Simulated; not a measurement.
# Calculated records

**Simulated STM of W(110)-(rectangular two-atom cell)-Bi, hollow site**

The cell holds 9 atoms: 8 W and 1 Bi. Cell: a = 4.469 Å, b = 3.160 Å, c = 26.476 Å, α = 90.0°, β = 90.0°, γ = 90.0°. Vacuum lies along c.

```yaml
method: plane-wave DFT, PBEsol, built-in PAW; Tersoff-Hamann images (and 4 further levels or steps)
program: unnamed code
settings_of_one_run: cutoff 420 eV, 14×20×1 k-mesh, Fermi-Dirac occupations, smearing width 0.05 eV, surface W(110)-(rectangular two-atom cell)-Bi, hollow site, biases (-0.2, -0.7, -1.5, 0.2, 0.7, 1.5) V, heights (3, 4.5) Å, PAW set soft 2
cost: 6 runs, 12 min in all on 4 threads of Arm Neoverse V1, shared host (the runs of this entry)
notes: The program’s warnings: xc potential rough in thin density. The in-plane cell was held at the value typed in, not relaxed. Spin-orbit coupling is left out, which matters for the bands of elements this heavy.
work_function: 4.12 eV
filled_states_sample_bias_minus_0p2_v_setpoint_the_mean_density_at_3_a: corrugation 0.81 Å, highest over Bi
filled_states_sample_bias_minus_0p2_v_setpoint_the_mean_density_at_4p5_a: corrugation 0.36 Å, highest over Bi
filled_states_sample_bias_minus_0p7_v_setpoint_the_mean_density_at_3_a: corrugation 0.84 Å, highest over Bi
filled_states_sample_bias_minus_0p7_v_setpoint_the_mean_density_at_4p5_a: corrugation 0.39 Å, highest over Bi
filled_states_sample_bias_minus_1p5_v_setpoint_the_mean_density_at_3_a: corrugation 0.73 Å, highest over Bi
filled_states_sample_bias_minus_1p5_v_setpoint_the_mean_density_at_4p5_a: corrugation 0.32 Å, highest over Bi
empty_states_sample_bias_plus_0p2_v_setpoint_the_mean_density_at_3_a: corrugation 0.30 Å, highest over Bi
empty_states_sample_bias_plus_0p2_v_setpoint_the_mean_density_at_4p5_a: corrugation 0.098 Å, highest over Bi
empty_states_sample_bias_plus_0p7_v_setpoint_the_mean_density_at_3_a: corrugation 0.33 Å, highest over Bi
empty_states_sample_bias_plus_0p7_v_setpoint_the_mean_density_at_4p5_a: corrugation 0.12 Å, highest over Bi
empty_states_sample_bias_plus_1p5_v_setpoint_the_mean_density_at_3_a: corrugation 0.34 Å, highest over Bi
empty_states_sample_bias_plus_1p5_v_setpoint_the_mean_density_at_4p5_a: corrugation 0.12 Å, highest over Bi
```

The bright spots lie over Bi in the filled states and over Bi in the empty states, with corrugations from 0.098 to 0.84 Å. Between 3 and 5 Å the density falls as exp(−2κz) with κ from 1.00 to 1.22 Å⁻¹, so the current drops by a factor of 7.3 to 12 per ångström.

[Logs are printed without paths, hosts, clocks, repeated set-up lines and the standing remarks that a program may print on its own settings, such as how far it seeks lower states.]

[Hosts, paths, dates, database ids (printed as entryN), source tags and the programs' standing remarks are cut or masked in the printed files.]
